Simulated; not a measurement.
# Band gap of MoS2/WS2 (heterobilayer) from density functionals to GW, part 2 of 2

Wanted: a ladder of band gaps for MoS2/WS2 (heterobilayer), from density functionals to G0W0.

Density functionals, hybrids and G0W0, plane waves, PAW. Known limits of the many-body steps: finite bands, screening cutoff and k mesh; no spin-orbit coupling in G0W0.

So far. Step 4 (HSE06 on the 9×9×1 mesh): Over mesh and listed points the gap is 1.679 eV, from k = Γ to k = (0.167, 0.167, 0.000). The least direct gap found is 2.161 eV, at k = (0.333, 0.333, 0.000). On the 9×9×1 mesh alone the same run gives 1.705 eV, so that mesh misses an edge of HSE06: 1.705 − 1.679 = +0.026 eV. HSE06 against PBEsol: 1.679 − 1.079 = +0.600 eV, with the same mesh, files and cutoff, and both edges at the same k points.

In doubt: masses and optical values from hybrid runs of this build are listed as unsure (step 6), which bears on the screening that GW takes from such a start.

## 6. G0W0@HSE06, 9×9×1 mesh, 312 empty bands, screening to 54 eV

This step: G0W0 on HSE06, plane waves, PAW.

input.yaml reads:

```yaml
crystal:
  lattice:
    - [3.1162077438, 0.0, 0.0]
    - [-1.5581038719, 2.6987150696, 0.0]
    - [0.0, 0.0, 41.2]
  atoms:
    - { symbol: Mo, position: [0.3333333333, 0.6666666667, 0.428487749] }
    - { symbol: S, position: [0.6666666667, 0.3333333333, 0.4664047126] }
    - { symbol: S, position: [0.6666666667, 0.3333333333, 0.3905527484] }
    - { symbol: W, position: [0.6666666667, 0.3333333333, 0.5712390979] }
    - { symbol: S, position: [0.3333333333, 0.6666666667, 0.6094472516] }
    - { symbol: S, position: [0.3333333333, 0.6666666667, 0.5330444421] }
  periodic: [true, true, false]
kpoints:
  mp_grid: { grid: [9, 9, 1] }
hamiltonian:
  xc: hse06
scf:
  occupations: { method: fixed }
gw:
  n_empty_bands: 312
  ecut_chi: 54
  qp_bands: [v2, c2]
  qp_kpoints: band_edges
  screening: { model: contour_deformation }
```

Command:

```console
$ dft run input.yaml --threads 3 --pin off --max-ram 92160MiB --backend cuda --events-out ev --progress --plain --runs-dir out --devices 1 --max-vram 13GiB  # rebuilt from the run's record
```

Numbers of over 12 decimals in the logs are rounded to 6 here.

What it wrote:

```text
GPUs: using 1 of 1 available (devices: 1).
[...]
GPU FFT provider: cuFFT
GPU libraries: cuBLAS 13.8.2, cuFFT 12.4.0, cuSOLVER 12.3.4
Crystal: 6 atoms, lattice volume = 346.482 Å³
Basis set: ecut = 420 eV, 6725 PW (Γ)
Bands: 32, of which v1, the nominal top of the filled ones, is band 26 counted from 1 (25 counted from 0)
Symmetry: 6 space group operations
[...]
k-points: 12 of 81 (time reversal used)
[...]
1    27     -2.8894   -13.3835    -3.5700   -17.5586  0.7637    -2.2774    -2.2843  root
     1    28     -2.8115   -13.6492    -3.7620   -18.0544  0.7720    -2.1613    -2.1683  root
[...]
11    25     -6.3493   -18.9584     0.6710   -18.6790  0.7700    -5.9592    -5.9577  root
    11    26     -6.0773   -18.8430     0.6889   -18.4359  0.7813    -5.7963    -5.7955  root
    11    27     -3.9161   -16.0880    -3.2773   -20.1420  0.7658    -3.1306    -3.1394  root
    11    28     -3.4901   -15.7497    -3.2307   -19.6290  0.7830    -2.8359    -2.8414  root
[key lines of the parts left out:]
Free energy (F): -18959.159573 eV
Fermi energy:    -5.621167 eV
```

It took 2.3 min on 1 × NVIDIA H100 80GB HBM3 (shared by 6 runs) with 3 threads of AMD EPYC 7R13 (Zen 3), shared host; peak memory 2.8 GiB; 3.2 min of CPU time.

Numbers from this step:

```yaml
bands_summed: 338
plane_waves_in_the_screening_matrix: 283
g0w0_gap_over_the_corrected_points: 2.015 eV
k_of_the_valence_top: 0, 0, 0
k_of_the_conduction_bottom: 0.1111, 0.2222, 0
starting_gap_on_the_mesh: 1.705 eV
z_at_the_valence_top: 0.7790
z_at_the_conduction_bottom: 0.7774
least_direct_g0w0_gap_over_the_corrected_points: 2.656 eV
```

Over 10 of 12 irreducible mesh points the G0W0 gap is 2.015 eV, from k = Γ to k = (0.111, 0.222, 0.000). The HSE06 gap of this run on the mesh is 1.705 eV. Other states bound it: the two that bound the G0W0 gap lie 1.773 eV apart in HSE06, so state for state the correction is 2.015 − 1.773 = +0.242 eV, while gap against gap it is 2.015 − 1.705 = +0.310 eV. G0W0@HSE06 against G0W0@PBEsol with 697 bands: 2.015 − 1.817 = +0.198 eV. The runs also differ in empty bands (671 and 312) and screening cutoff (eV) (90.0 and 54), so how much of this comes from the start alone is not known.

## 7. The ladder

Each gap is the least one over the points named; times are wall times on shared hosts, not benchmarks. A G0W0 time includes the run's own self-consistent start. Runs with listed points see these and the mesh alone, so an edge that moves elsewhere is missed. Rows marked * are further runs, not shown as steps, whose inputs differ from the G0W0 step on the same start in the columns given; solver thresholds can differ too.

| level | mesh | files, cutoff | bands summed, screening | points | gap (eV) | valence top | conduction bottom | least direct gap (eV) | time |
| --- | --- | --- | --- | --- | --- | --- | --- | --- | --- |
| PBEsol | 9×9×1 | soft_2 PAW, 420 eV | - | mesh and path | 1.079 | Γ | (0.167, 0.167, 0.000) | 1.704 | 13 s |
| PBEsol+SOC | 9×9×1 | soft_2 PAW, 420 eV | - | mesh and listed points | 1.038 | Γ | (0.167, 0.167, 0.000) | 1.511 | 10 s |
| HSE06 | 9×9×1 | soft_2 PAW, 420 eV | - | mesh and listed points | 1.679 | Γ | (0.167, 0.167, 0.000) | 2.161 | 54 s |
| G0W0@PBEsol* | 9×9×1 | soft_2 PAW, 420 eV | 304, 50 eV | 10 of 12 irreducible mesh points | 1.757 | Γ | (0.111, 0.222, 0.000) | 2.501 | 52 s |
| G0W0@PBEsol | 9×9×1 | soft_2 PAW, 420 eV | 697, 90 eV | 10 of 12 irreducible mesh points | 1.817 | Γ | (0.111, 0.222, 0.000) | 2.486 | 3.4 min |
| G0W0@HSE06 | 9×9×1 | soft_2 PAW, 420 eV | 338, 54 eV | 10 of 12 irreducible mesh points | 2.015 | Γ | (0.111, 0.222, 0.000) | 2.656 | 2.3 min |

## 8. Summary of results

| Item | Value |
| --- | --- |
| PBEsol, over mesh and path | 1.079 eV |
| PBEsol+SOC, over mesh and listed points | 1.038 eV |
| HSE06, over mesh and listed points | 1.679 eV |
| G0W0@PBEsol (697 bands, 9×9×1), over 10 of 12 irreducible mesh points | 1.817 eV |
| G0W0@HSE06, over 10 of 12 irreducible mesh points | 2.015 eV |
| known limits | finite bands, screening cutoff and k mesh; no spin-orbit coupling in G0W0 |

The rows run from 1.038 eV (PBEsol+SOC) to 2.015 eV (G0W0@HSE06). They differ in bands and screening cutoff of G0W0 and the points over which the gap was sought as well as in level, so only pairs that share these are like for like. PBEsol+SOC against PBEsol: 1.038 − 1.079 = −0.041 eV, with the same mesh, set of files (read in its fully relativistic form for the spin-orbit run) and cutoff, and both edges at the same k points. The spin-orbit run sees mesh and listed points alone, so its gap is an upper bound: the coupling can move an edge off these points, the more so as this crystal has no centre of inversion, and the change over the zone, its sign included where it is small, is not known. HSE06 against PBEsol: 1.679 − 1.079 = +0.600 eV, with the same mesh, files and cutoff, and both edges at the same k points. G0W0@PBEsol (697 bands, 9×9×1) moves the gap of its own start on the mesh by 1.817 − 1.169 = +0.648 eV, between the same two levels. Over mesh and path, PBEsol puts the conduction bottom at k = (0.167, 0.167, 0.000), where no G0W0 correction was computed. The G0W0 gap over the whole zone is therefore not known from this run; at its settings it can only be equal to or under the 1.817 eV found, and no correction is carried over from another point. For the start itself the gap is 1.079 eV over mesh and path and 1.169 eV on the mesh of the G0W0 run. G0W0@HSE06 moves the gap of its own start on the mesh by 2.015 − 1.705 = +0.310 eV, with other states at the edges (they lie 1.773 eV apart at the start). Over mesh and listed points, HSE06 puts the conduction bottom at k = (0.167, 0.167, 0.000), where no G0W0 correction was computed. The G0W0 gap over the whole zone is therefore not known from this run; at its settings it can only be equal to or under the 2.015 eV found, and no correction is carried over from another point. For the start itself the gap is 1.679 eV over mesh and listed points and 1.705 eV on the mesh of the G0W0 run. What spin-orbit coupling does to the G0W0 levels was not computed, so no sum with the G0W0 gap is formed. For G0W0@PBEsol: from 304 bands and 50 eV to 697 bands and 90 eV the gap moves by 1.817 − 1.757 = +0.060 eV; bands and screening cutoff rise together, so their parts are not told apart. Two runs can't test a law of convergence, so the limit is not known. The other G0W0 rows are shown at one basis each (338 bands), so their distance from the limit is not known here. For G0W0@PBEsol (697 bands, 9×9×1): the program's warnings for this run: eigensolver not converged. The G0W0 runs are scalar-relativistic. No pair of G0W0 runs that differ in the mesh alone is shown (9×9×1 is a supercell whose nearest images lie 28 Å apart), so the error from the mesh is not known here. G0W0 is shown with one set of atomic data (soft_2 PAW), so the error from the files is not known here.

[Paths, hosts, dates, memory and timing lines, banners, echoed tables and standing remarks are left out of the program output.]

[Logs are printed without paths, hosts, clocks, repeated set-up lines and the standing remarks that a program may print on its own settings, such as how far it seeks lower states.]

[Runs of the session that timed out or met a known fault of the program may be left out.]

[Cells called generated may have been cut or substituted from an entry of the Crystallography Open Database or the Materials Project.]

[Hosts, paths, dates, database ids (printed as entryN), source tags and the programs' standing remarks are cut or masked in the printed files.]
